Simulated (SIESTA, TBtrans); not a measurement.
# Transport through 15 atomic layers of Ge(001) between NiSi2(001) leads (relaxed at zero bias, lead layers held)

A study of how the conductance of 15 atomic layers of Ge(001) between NiSi2(001) leads (relaxed at zero bias, lead layers held) changes with the level of theory. The current runs along the third cell vector; the first and last atoms are layers of the leads.

Main program and level: SIESTA 5.4.2 and TBtrans 5.4.2; PBE, numerical atomic orbitals (DZP), PseudoDojo norm-conserving files converted to PSML; other levels are named step by step, in the first sound run; inputs show where later runs differ.

**1. The starting structure**

The cell holds 53 atoms: 12 Ni, 26 Si and 15 Ge. Its edges and angles: a = 3.847 Å, b = 3.847 Å, c = 56.728 Å, α = 90.0°, β = 90.0°, γ = 90.0°. Regions: left electrode layer, 12 atoms (4 Ni and 8 Si); scattering region, 29 atoms (4 Ni, 10 Si and 15 Ge); right electrode layer, 12 atoms (4 Ni and 8 Si). The structure's axis is c.

**2. Relaxing the channel**

Contact distances set the coupling to the leads, so they are relaxed before any transport step; the lead layers are held so that they stay copies of the electrode cell.

RELAX.fdf

```
SystemLabel RELAX
NumberOfAtoms 53
NumberOfSpecies 3
%block ChemicalSpeciesLabel
  1 28 Ni
  2 14 Si
  3 32 Ge
%endblock ChemicalSpeciesLabel
LatticeConstant 1.0 Ang
%block LatticeVectors
  3.846661 0.000000 0.000000
  0.000000 3.846661 0.000000
  0.000000 0.000000 56.728000
%endblock LatticeVectors
AtomicCoordinatesFormat Ang
%block AtomicCoordinatesAndAtomicSpecies
  0.000000 0.000000 0.680000 1
  1.923330 0.000000 2.040000 2
  0.000000 1.923330 2.040000 2
  1.923330 1.923330 3.400000 1
  1.923330 0.000000 4.760000 2
  0.000000 1.923330 4.760000 2
  0.000000 0.000000 6.120000 1
  1.923330 0.000000 7.480000 2
  0.000000 1.923330 7.480000 2
  1.923330 1.923330 8.840000 1
  1.923330 0.000000 10.200000 2
  0.000000 1.923330 10.200000 2
  0.000000 0.000000 11.560000 1
  1.923330 0.000000 12.920000 2
  0.000000 1.923330 12.920000 2
  1.923330 1.923330 14.280000 1
  1.923330 0.000000 15.640000 2
  0.000000 1.923330 15.640000 2
  0.000000 0.000000 17.100000 3
  1.923330 0.000000 18.612000 3
  1.923330 1.923330 20.124000 3
  0.000000 1.923330 21.636000 3
  0.000000 0.000000 23.148000 3
  1.923330 0.000000 24.660000 3
  1.923330 1.923330 26.172000 3
  0.000000 1.923330 27.684000 3
  0.000000 0.000000 29.196000 3
  1.923330 0.000000 30.708000 3
  1.923330 1.923330 32.220000 3
  0.000000 1.923330 33.732000 3
  0.000000 0.000000 35.244000 3
  1.923330 0.000000 36.756000 3
  1.923330 1.923330 38.268000 3
  1.923330 0.000000 39.728000 2
  0.000000 1.923330 39.728000 2
  0.000000 0.000000 41.088000 1
  1.923330 0.000000 42.448000 2
  0.000000 1.923330 42.448000 2
  1.923330 1.923330 43.808000 1
  1.923330 0.000000 45.168000 2
  0.000000 1.923330 45.168000 2
  0.000000 0.000000 46.528000 1
  1.923330 0.000000 47.888000 2
  0.000000 1.923330 47.888000 2
  1.923330 1.923330 49.248000 1
  1.923330 0.000000 50.608000 2
  0.000000 1.923330 50.608000 2
  0.000000 0.000000 51.968000 1
  1.923330 0.000000 53.328000 2
  0.000000 1.923330 53.328000 2
  1.923330 1.923330 54.688000 1
  1.923330 0.000000 56.048000 2
  0.000000 1.923330 56.048000 2
%endblock AtomicCoordinatesAndAtomicSpecies
XC.Functional GGA
XC.Authors PBE
PAO.BasisSize DZP
PAO.EnergyShift 0.01 Ry
PAO.SplitNorm 0.15
Mesh.Cutoff 200 Ry
ElectronicTemperature 1200 K
Spin non-polarized
MaxSCFIterations 100
SCF.MustConverge false
SCF.DM.Tolerance 0.001
SCF.H.Tolerance 0.01 eV
SCF.Mixer.Method Pulay
SCF.Mixer.Weight 0.1
SCF.Mixer.History 8
WriteMullikenPop 1
%block kgrid.MonkhorstPack
  3 0 0 0.0
  0 3 0 0.0
  0 0 1 0.0
%endblock kgrid.MonkhorstPack
MD.TypeOfRun Broyden
MD.Steps 14
MD.MaxForceTol 0.1 eV/Ang
MD.MaxDispl 0.15 Ang
Geometry.Must.Converge false
WriteForces true
WriteMDXmol true
%block Geometry.Constraints
  atom [1 -- 12]
  atom [42 -- 53]
%endblock Geometry.Constraints
```

Started as:

```sh
$ OMP_NUM_THREADS=1 mpirun -n 4 siesta RELAX.fdf > relax.out
```

Output:

```text
[set-up: chosen lines alone; mixer, timer, moment and ruler lines and repeats of a warning are left out throughout]
                           *  WELCOME TO SIESTA  *
reinit: Reading from file RELAX.fdf
reinit: System Label: RELAX
Semicore shell(s) with  8 electrons included in the valence for Ni
Semicore shell(s) with 10 electrons included in the valence for Ge
%block PAO.Basis                 # Define Basis set
# WARNING: This information might be incomplete!
Ni                    5                    # Species label, number of l-shells
 n=3   0   1                         # n, l, Nzeta
   2.208
   1.000
 n=4   0   2                         # n, l, Nzeta
   6.167      4.453
   1.000      1.000
 n=3   1   1                         # n, l, Nzeta
   2.442
   1.000
 n=4   1   1                         # n, l, Nzeta
   6.167
   1.000
 n=3   2   2                         # n, l, Nzeta
   3.774      2.322
   1.000      1.000
Si                    2                    # Species label, number of l-shells
 n=3   0   2                         # n, l, Nzeta
   5.392      3.847
   1.000      1.000
 n=3   1   2 P   1                   # n, l, Nzeta, Polarization, NzetaPol
   6.844      4.952
   1.000      1.000
Ge                    4                    # Species label, number of l-shells
 n=4   0   2                         # n, l, Nzeta
   5.264      3.748
   1.000      1.000
 n=4   1   2                         # n, l, Nzeta
   6.996      5.083
   1.000      1.000
 n=3   2   1                         # n, l, Nzeta
   2.782
   1.000
 n=4   2   1                         # n, l, Nzeta
   6.996
   1.000
%endblock PAO.Basis
siesta: System type = bulk
initatomlists: Number of atoms, orbitals, and projectors:     53   836   954
redata: Spin configuration                          = none
redata: Mesh Cutoff                                 =   200.0000 Ry
redata: Max. number of SCF Iter                     =      100
Total number of electrons:   530.000000
siesta: k-grid: Number of k-points = 5
  [ 1 -- 12 ]
  [ 42 -- 53 ]
                        Begin Broyden opt. move =      0
Attempting to read DM from file... Failed...
InitMesh: MESH = 36 x 36 x 486 = 629856
InitMesh: Mesh cutoff (required, used) =   200.000   202.852 Ry
[...]
iscf     Eharris(eV)        E_KS(eV)     FreeEng(eV)     dDmax    Ef(eV) dHmax(eV)
   scf:    1   -91836.099997   -93472.051061   -93472.453288  1.625927 -2.659757174.205219
   scf:    2   645337.192973   147085.786634   147084.912919  2.736912 -7.482791**********
   scf:    3   -88793.507338   -92484.206849   -92484.938734  3.141926 -3.865998192.841282
   scf:    4   -94327.251872   -94188.955854   -94189.513208  0.658634 -3.546487 20.307854
   scf:    5   -94199.710807   -94204.776926   -94205.281628  0.079693 -3.573468 16.647686
   scf:    6   -94022.143434   -94149.240935   -94149.765938  0.056042 -3.586765 69.454456
   scf:    7   -94204.759969   -94208.677372   -94209.156058  0.068526 -3.597367 10.868977
   scf:    8   -94209.879310   -94209.892327   -94210.368893  0.017590 -3.608056  6.635055
   scf:    9   -94210.870397   -94210.459730   -94210.933284  0.009735 -3.616608  3.940610
   scf:   10   -94210.999546   -94210.775929   -94211.248496  0.014965 -3.626136  1.845945
   scf:   11   -94210.933545   -94210.877084   -94211.349120  0.010119 -3.631746  1.199499
   scf:   12   -94210.994455   -94210.942898   -94211.414428  0.008310 -3.634685  0.972672
[... 135 or more further cycles, with the geometry moves between them ...]
   scf:    6   -94210.234473   -94211.188281   -94211.749260  0.058862 -3.653774  4.849081
   scf:    7   -94211.476737   -94211.486900   -94212.044889  0.013861 -3.647710  3.149473
   scf:    8   -94211.605347   -94211.574713   -94212.134378  0.005066 -3.649316  2.490772
   scf:    9   -94211.662535   -94211.625882   -94212.186021  0.001990 -3.649117  1.475908
   scf:   10   -94211.660736   -94211.647373   -94212.207644  0.000882 -3.649356  0.691460
   scf:   11   -94211.654702   -94211.653786   -94212.213714  0.000995 -3.649867  0.155419
   scf:   12   -94211.654064   -94211.654065   -94212.213943  0.000291 -3.649750  0.035050
   scf:   13   -94211.654056   -94211.654075   -94212.213959  0.000181 -3.649738  0.041568
   scf:   14   -94211.654124   -94211.654103   -94212.213970  0.000225 -3.649717  0.020570
   scf:   15   -94211.654089   -94211.654097   -94212.213975  0.000202 -3.649719  0.019438
   scf:   16   -94211.654086   -94211.654092   -94212.213980  0.000341 -3.649699  0.015284
   scf:   17   -94211.654108   -94211.654101   -94212.213983  0.000301 -3.649669  0.008958
SCF Convergence by DM+H criterion
max |DM_out - DM_in|         :     0.0003005206
max |H_out - H_in|      (eV) :     0.0089581234
SCF cycle converged after 17 iterations
[...]
siesta: E_KS(eV) =           -94211.6541
[...]
Max    0.084718    constrained
[...]
outcoor: Relaxed atomic coordinates (Ang):
[...]
siesta: Final energy (eV):
siesta:  Band Struct. =  -14285.468474
siesta:       Kinetic =   54351.655788
siesta:       Hartree =   36187.572843
siesta:         Edftu =       0.000000
siesta:       Eso     =       0.000000
siesta:    Ext. field =       0.000000
siesta:         Exch. =  -16067.525455
siesta:         Corr. =    -979.172144
siesta:     Bulk bias =       0.000000
siesta:   Exch.-corr. =  -17046.697600
siesta:  Ion-electron = -126610.966692
siesta:       Ion-ion =  -41093.218441
siesta:       Ekinion =       0.000000
siesta: D3 dispersion =       0.000000
siesta:         Total =  -94211.654101
siesta:         Fermi =      -3.649669
[...]
WARNING: BASIS_ENTHALPY and BASIS_HARRIS_ENTHALPY files are deprecated. They will be removed in future releases.
[...]
Job completed
Job completed
```

Wall time 23 min (4 MPI ranks of Arm Neoverse V1, shared host); peak memory 1.4 GiB.

The steps of the relaxation:

```tsv
step	energy less that of the first step (eV)
1	0.0000
2	-0.1827
3	-0.3924
4	-0.4560
5	-0.4862
6	-0.5030
7	-0.5196
8	-0.5303
9	-0.5382
10	-0.5445
```

The atoms that moved most (Å):

```tsv
atom	dx	dy	dz	length
Si34	0.000	0.000	0.224	0.224
Si17	0.000	0.000	-0.222	0.222
Ge20	0.000	0.000	0.161	0.161
Ge32	0.000	0.000	-0.161	0.161
Ge21	0.000	0.000	0.153	0.153
Ge31	0.000	0.000	-0.152	0.152
Ge30	0.000	0.000	-0.135	0.135
Ge22	0.000	0.000	0.134	0.134
```

This step gave:

| Quantity | Value |
| --- | --- |
| free energy | -94212.2140 eV |
| Fermi energy | -3.650 eV |
| orbitals | 836 |
| largest force component on a free atom | 0.08472 eV/Å |
| geometry steps | 11 |

The path lists 10 of the run's 11 geometries; the energy of the last one is missing from the table. From the first geometry to the last the energy changes by -0.548 eV.

**3. Bulk run of the lead**

This step: PBE, numerical atomic orbitals (DZP), PseudoDojo norm-conserving files converted to PSML; periodic bulk run (SIESTA 5.4.2).

System of this step: principal layer of the lead. The cell holds 12 atoms: 4 Ni and 8 Si. Cell: a = 3.847 Å, b = 3.847 Å, c = 10.880 Å, α = 90.0°, β = 90.0°, γ = 90.0°. The structure's axis is c.

First the electrode alone: a periodic run of one principal layer, saved for the self-energies. Its Fermi level is the reference for all that follows.

ELEC.fdf

```
SystemLabel ELEC
NumberOfAtoms 12
NumberOfSpecies 3
%block ChemicalSpeciesLabel
  1 28 Ni
  2 14 Si
  3 32 Ge
%endblock ChemicalSpeciesLabel
LatticeConstant 1.0 Ang
%block LatticeVectors
  3.846661 0.000000 0.000000
  0.000000 3.846661 0.000000
  0.000000 0.000000 10.880000
%endblock LatticeVectors
AtomicCoordinatesFormat Ang
%block AtomicCoordinatesAndAtomicSpecies
  0.000000 0.000000 0.680000 1
  1.923330 0.000000 2.040000 2
  0.000000 1.923330 2.040000 2
  1.923330 1.923330 3.400000 1
  1.923330 0.000000 4.760000 2
  0.000000 1.923330 4.760000 2
  0.000000 0.000000 6.120000 1
  1.923330 0.000000 7.480000 2
  0.000000 1.923330 7.480000 2
  1.923330 1.923330 8.840000 1
  1.923330 0.000000 10.200000 2
  0.000000 1.923330 10.200000 2
%endblock AtomicCoordinatesAndAtomicSpecies
XC.Functional GGA
XC.Authors PBE
PAO.BasisSize DZP
PAO.EnergyShift 0.01 Ry
PAO.SplitNorm 0.15
Mesh.Cutoff 300 Ry
ElectronicTemperature 300 K
Spin non-polarized
MaxSCFIterations 200
SCF.MustConverge true
SCF.DM.Tolerance 0.0001
SCF.H.Tolerance 0.001 eV
SCF.Mixer.Method Pulay
SCF.Mixer.Weight 0.05
SCF.Mixer.History 10
WriteMullikenPop 1
%block kgrid.MonkhorstPack
  6 0 0 0.0
  0 6 0 0.0
  0 0 10 0.0
%endblock kgrid.MonkhorstPack
Diag.ParallelOverK true
TS.HS.Save true
TS.DE.Save true
```

Started as:

```sh
$ OMP_NUM_THREADS=1 mpirun -n 4 siesta ELEC.fdf > periodic.lead.out
```

Output:

```text
[set-up: chosen lines alone; mixer, timer, moment and ruler lines and repeats of a warning are left out throughout]
                           *  WELCOME TO SIESTA  *
reinit: Reading from file ELEC.fdf
reinit: System Label: ELEC
Semicore shell(s) with  8 electrons included in the valence for Ni
Semicore shell(s) with 10 electrons included in the valence for Ge
%block PAO.Basis                 # Define Basis set
# WARNING: This information might be incomplete!
Ni                    5                    # Species label, number of l-shells
 n=3   0   1                         # n, l, Nzeta
   2.208
   1.000
 n=4   0   2                         # n, l, Nzeta
   6.167      4.453
   1.000      1.000
 n=3   1   1                         # n, l, Nzeta
   2.442
   1.000
 n=4   1   1                         # n, l, Nzeta
   6.167
   1.000
 n=3   2   2                         # n, l, Nzeta
   3.774      2.322
   1.000      1.000
Si                    2                    # Species label, number of l-shells
 n=3   0   2                         # n, l, Nzeta
   5.392      3.847
   1.000      1.000
 n=3   1   2 P   1                   # n, l, Nzeta, Polarization, NzetaPol
   6.844      4.952
   1.000      1.000
Ge                    4                    # Species label, number of l-shells
 n=4   0   2                         # n, l, Nzeta
   5.264      3.748
   1.000      1.000
 n=4   1   2                         # n, l, Nzeta
   6.996      5.083
   1.000      1.000
 n=3   2   1                         # n, l, Nzeta
   2.782
   1.000
 n=4   2   1                         # n, l, Nzeta
   6.996
   1.000
%endblock PAO.Basis
siesta: System type = bulk
initatomlists: Number of atoms, orbitals, and projectors:     12   180   216
redata: Spin configuration                          = none
redata: Mesh Cutoff                                 =   300.0000 Ry
redata: Max. number of SCF Iter                     =      200
Total number of electrons:   104.000000
siesta: k-grid: Number of k-points = 204
Attempting to read DM from file... Failed...
InitMesh: MESH = 48 x 48 x 120 = 276480
InitMesh: Mesh cutoff (required, used) =   300.000   336.207 Ry
[...]
iscf     Eharris(eV)        E_KS(eV)     FreeEng(eV)     dDmax    Ef(eV) dHmax(eV)
   scf:    1   -18777.183513   -19062.535487   -19062.541003  1.597905 -2.177075 38.068477
   scf:    2   -19205.392077   -19143.974505   -19143.979921  0.187295 -2.601278 21.899281
   scf:    3   -19191.070126   -19182.183376   -19182.193745  0.189200 -3.497025  2.023338
   scf:    4   -19178.293443   -19181.232548   -19181.239937  0.065159 -3.787341  3.479572
   scf:    5   -19182.729747   -19182.056577   -19182.064379  0.049859 -3.746356  2.400752
   scf:    6   -19182.173423   -19182.512414   -19182.521744  0.023427 -3.576687  0.840289
   scf:    7   -19182.588806   -19182.573654   -19182.582074  0.006071 -3.618702  0.049018
   scf:    8   -19182.571824   -19182.573442   -19182.581715  0.002244 -3.623916  0.091742
   scf:    9   -19182.574336   -19182.574044   -19182.582371  0.000520 -3.620293  0.026455
   scf:   10   -19182.573887   -19182.574038   -19182.582404  0.000353 -3.617942  0.018081
   scf:   11   -19182.574068   -19182.574054   -19182.582416  0.000074 -3.618247  0.013499
mix: Pulay -- inversion failed, > SVD [rank/size] 4 / 9
   scf:   12   -19182.574049   -19182.574051   -19182.582414  0.000011 -3.618196  0.014276
   scf:   13   -19182.574096   -19182.574080   -19182.582431  0.000100 -3.618898  0.000961
   scf:   14   -19182.574082   -19182.574081   -19182.582431  0.000007 -3.618950  0.000012
SCF Convergence by DM+H criterion
max |DM_out - DM_in|         :     0.0000073206
max |H_out - H_in|      (eV) :     0.0000118661
SCF cycle converged after 14 iterations
[...]
siesta: E_KS(eV) =           -19182.5741
[...]
Max    0.000005    constrained
[...]
siesta: Final energy (eV):
siesta:  Band Struct. =   -3127.168437
siesta:       Kinetic =    8947.798255
siesta:       Hartree =    7856.340555
siesta:         Edftu =       0.000000
siesta:       Eso     =       0.000000
siesta:    Ext. field =       0.000000
siesta:         Exch. =   -2513.966999
siesta:         Corr. =    -165.700561
siesta:     Bulk bias =       0.000000
siesta:   Exch.-corr. =   -2679.667560
siesta:  Ion-electron =  -25004.044324
siesta:       Ion-ion =   -8303.001007
siesta:       Ekinion =       0.000000
siesta: D3 dispersion =       0.000000
siesta:         Total =  -19182.574081
siesta:         Fermi =      -3.618950
[...]
WARNING: BASIS_ENTHALPY and BASIS_HARRIS_ENTHALPY files are deprecated. They will be removed in future releases.
[...]
Mulliken Atomic Populations:
Atom #   charge [q] valence [e]  Species
     1     0.341041   17.658959  Ni
     2    -0.170521    4.170521  Si
     3    -0.170521    4.170521  Si
     4     0.341041   17.658959  Ni
     5    -0.170521    4.170521  Si
     6    -0.170521    4.170521  Si
     7     0.341041   17.658959  Ni
     8    -0.170521    4.170521  Si
     9    -0.170521    4.170521  Si
    10     0.341041   17.658959  Ni
    11    -0.170521    4.170521  Si
    12    -0.170521    4.170521  Si
--------------------
 Total     0.000000
[...]
Job completed
Job completed
```

It took 44 s on 4 MPI ranks; peak memory 1 GiB.

This step gave:

| Property | Result |
| --- | --- |
| free energy | -19182.5824 eV |
| Fermi energy | -3.619 eV |
| orbitals | 180 |
| largest coupling past the next principal layer | 0 eV |

SIESTA lists orbital radii in bohr. The longest on the lead's atoms, 6.84 bohr, is 3.62 Å, so two such orbitals overlap up to 7.24 Å; the nearest atoms of layers two apart are 12.39 Å apart. The projectors of the pseudopotentials let the Hamiltonian reach a little farther than the overlap.

A principal layer may touch only the next one. The stored Hamiltonian has no element past the next layer.

[end of part 1 of 3]

[Logs are printed without paths, hosts, clocks, repeated set-up lines and the standing remarks that a program may print on its own settings, such as how far it seeks lower states.]

[Hosts, paths, dates, database ids (printed as entryN), source tags and the programs' standing remarks are cut or masked in the printed files.]

[The hand estimate by Mott's formula is printed only where it lies within 25 % of the full integral.]
